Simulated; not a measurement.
# Relaxing random wurtzite alloy of AlN and GaN (72 atoms), part 3 of 3

Wanted: the relaxed structure of random wurtzite alloy of AlN and GaN (72 atoms) and its electronic structure.

Kohn-Sham DFT, PBE, PAW (set soft_2), plane waves.

The cell: 27 Al, 36 N and 9 Ga. The host structure and its lattice constant were typed by rule, without a check against the phase diagram. The Brillouin zone is sampled at Γ only, in a cell whose shortest periodic width is 8 Å.

So far. Step 3 (Cell and atoms relaxed): The relaxation changed the energy by -23.0 meV/atom, and atoms moved by 0.049 Å r.m.s., 0.097 Å at most.

## (5) Single point at the relaxed geometry (continued)

The surroundings of Ga51, one of the 9 Ga atoms, nearest first, numbered as they follow in the input and with coordinates relative to it.

```
atom      x      y      z  distance (Å)  bonds  intrinsic-atomic-orbital charge (e)
Ga51   0.00   0.00   0.00          0.00      4                                 0.75
 N52  -0.03  -1.85   0.63          1.96      4                                -0.94
 N12   1.64   0.92   0.57          1.96      4                                -0.94
 N60  -1.61   0.92   0.64          1.96      4                                -1.02
 N50   0.01   0.04  -1.96          1.96      4                                -0.95
Al57  -1.57   0.91  -2.52          3.11      4                                 1.10
 Al9   1.60   0.91  -2.52          3.12      4                                 1.11
Ga49   0.00  -1.84  -2.53          3.12      4                                 0.76
Al53   0.00  -1.83   2.54          3.13      4                                 1.13
Al61  -1.57   0.90   2.55          3.13      4                                 1.10
Ga13   1.59   0.91   2.54          3.13      4                                 0.75
Al59  -1.56   2.72   0.03          3.14      4                                 1.11
Al27  -3.15  -0.01   0.00          3.15      4                                 1.10
 N54  -0.02  -0.03   3.15          3.15      4                                -1.02
Al11   1.59   2.74   0.00          3.17      4                                 1.10
Al43  -1.58  -2.76   0.03          3.18      4                                 1.11
 Al3   3.18   0.00  -0.03          3.18      4                                 1.11
Ga67   1.59  -2.76   0.01          3.19      4                                 0.76
```

The column of bonds counts only the pairs N-Al within 2.33 Å, N-Ga within 2.38 Å; other neighbours, such as metal atoms beside each other in a compound, aren't counted, and periodic images can show an atom twice.

## (6) Changed: scf.eigensolver.kind = "davidson"

Changed here: scf.eigensolver.kind = "davidson".

Contents of input.yaml:

```yaml
crystal:
  lattice:
    - [9.3939, 0.0, 0.0]
    - [-4.69695, 8.13536, 0.0]
    - [0.0, 0.0, 10.0656]
  atoms:
    [... the 72 atom lines of step 2 ...]
kpoints:
  mp_grid: { grid: [1, 1, 1] }
hamiltonian:
  xc: pbe
scf:
  occupations: { method: gaussian, width: 0.05 }
  eigensolver: { kind: davidson }
output:
  forces: true
  stress: true
  populations: intrinsic
  dos:
    method: { smearing: { sigma: 0.1 } }
    de: 0.1
    projected: { site_lists: { Al: [Al], Ga: [Ga], "N": ["N"] } }
  eigenvalues: true
```

The run is started by

```console
$ dft run input.yaml --threads 4 --pin off --max-ram 8192MiB --backend cpu --events-out ev --progress --plain --runs-dir out
```

Numbers of over 12 decimals in the logs are rounded to 6 here.

Log:

```text
[...]
Crystal: 72 atoms, lattice volume = 769.241 Å³
Basis set: ecut = 420 eV, 14937 PW (Γ), exchange–correlation on 128×128×144 points (8 copies of the dense FFT grid, shifted against one another)
Bands: 261, of which v1, the nominal top of the filled ones, is band 189 counted from 1 (188 counted from 0)
Symmetry: 1 space group operations
[...]
k-points: 1
[...]
SCF iter   1: F=—  HF=-62460.380027 eV  |F-HF|=—  |Δ(HF+E_count)|=         —  Δρ=4.51e-3  dr2=1.66e-1  ethr=1.77e-3  ⟨swp⟩=20.0  Hψ=1416  notcnv=1
[...]
SCF iter   9: F=-62460.361021 eV  HF=-62460.361021 eV  |F-HF|=2.17e-8  |Δ(HF+E_count)|=   7.97e-8  Δρ=1.98e-6  dr2=2.88e-8  ethr=4.74e-11  ⟨swp⟩=5.0  Hψ=592  notcnv=0  defer=1
SCF 1 converged in 9 iterations: F = -62460.361021 eV  dr2 = 2.88e-8
  Residual-converged pass: ⟨swp⟩=3.0  Hψ=460  notcnv=0  max |occ|·‖R‖ = 6.6e-6 eV (tolerance 6.7e-6 eV)  dr2=3.12e-8  dr2_onsite=4.86e-9  max |Δocc| = 0.0e0
[...]
SCF converged after 9 iterations
Free energy (F): -62460.361021 eV
[...]
Internal energy: -62460.361021 eV  (E = F + TS)
E sigma→0 (E₀):  -62460.361021 eV
Fermi energy:    9.698156 eV
[...]
--- Forces (eV/Å), atoms counted from 1 ---
  atom   1  Al     0.24105367     0.01588166    -0.34186721
  atom   2  N      0.46290959     0.10744444    -0.23810094
  atom   3  Al    -0.15175608     0.21602451     0.45493269
  atom   4  N      1.52279128     0.58242829    -0.61219183
  atom   5  Ga     0.08868359    -0.00243874     0.04120172
  atom   6  N      0.45026261     0.13303659     0.64425209
  atom   7  Al     0.27727582     0.09710386     0.50280498
  atom   8  N      0.64131492    -0.00565121     0.42974018
  atom   9  Al     0.54436620    -0.41141056    -0.28383060
  atom  10  N      0.38722317     0.63666123    -0.32974801
  atom  11  Al    -0.01822667     0.35358744     0.39976664
  atom  12  N      1.23822334     0.38542796    -1.37466937
  atom  13  Ga    -0.41992368    -0.65685596     0.66732655
  atom  14  N     -0.10098161     1.32421741     0.24646823
[...]
atom  71  Ga     0.53986274     0.10603876    -0.16575969
  atom  72  N      0.82266884    -0.39743559    -0.44435359
  max |Σ_I F_I| component: 4.13e-4 eV/Å
--- Stress (GPa, compression-positive) ---
        5.300549       0.122378       0.205148
        0.122377       5.296814      -0.238344
        0.205145      -0.238349       4.234297
  P = ⅓ Tr σ = 4.9439 GPa (49.439 kbar)
--- Band table (eV) ---
[...]
--- intrinsic populations: 72 sites ---
  site symbol       q [e]
     0     Al      1.8948
     1      N      6.0932
     2     Al      1.8827
[...]
71      N      5.9627
  spilling = 0.000000 (of n_electrons = 378.000000)
```

Elapsed: 15 s, on 4 threads of Arm Neoverse V2, shared host; peak memory 1 GiB.

Geometry and reference: those of the single point at the start.

Forces differ from those of the single point at the start by 0.017 meV/Å r.m.s., 0.0031 % of their size. It took 1.7 times the reference's time (shared host, so rough).

## (7) Outcome

```
energy change in the relaxation                  : -22.97 meV/atom
r.m.s. displacement                              : 0.049 Å
largest displacement                             : 0.097 Å
free energy per atom                             : -867.5280 eV/atom
density                                          : 3.929 g/cm³
pressure                                         : -0.004521 GPa
r.m.s. force component                           : 0.00082 eV/Å
gap (highest filled to lowest empty level) : 3.288 eV
wall time of the 4 DFT runs                      : 72 s
```

In words: Relaxation lowers the energy by 23.0 meV/atom and moves atoms by 0.049 Å r.m.s.; the r.m.s. force component goes from 0.54 to 8.2e-4 eV/Å, the pressure goes from 4.9 to -0.0045 GPa, and the gap from 3.49 to 3.29 eV. Displacements are taken in the final cell, so they leave out its strain. By the final cutoffs no bond was broken or made. The cell grew by 2.2 % in volume. From the first step to the last the energy fell by 1.654 eV, across changes of basis, and the largest move was 0.10 Å (N36, with 1 other atom within 2 % of it). The N-Ga bonds change most in mean length: from 1.913 Å (spread 0.022) to 1.962 Å (spread 0.007). Counting bonds as in the table, all Al atoms have 4, all Ga atoms have 4 and all N atoms have 4 bonded neighbours. Between filled and empty levels lie 3.29 eV at Γ alone; the mesh holds the band edges only if they fold onto it, so the gap at this level can be narrower or closed, while semilocal functionals tend to narrow gaps against experiment.

[Logs are printed without paths, hosts, clocks, repeated set-up lines and the standing remarks that a program may print on its own settings, such as how far it seeks lower states.]

[Hosts, paths, dates, database ids (printed as entryN), source tags and the programs' standing remarks are cut or masked in the printed files.]
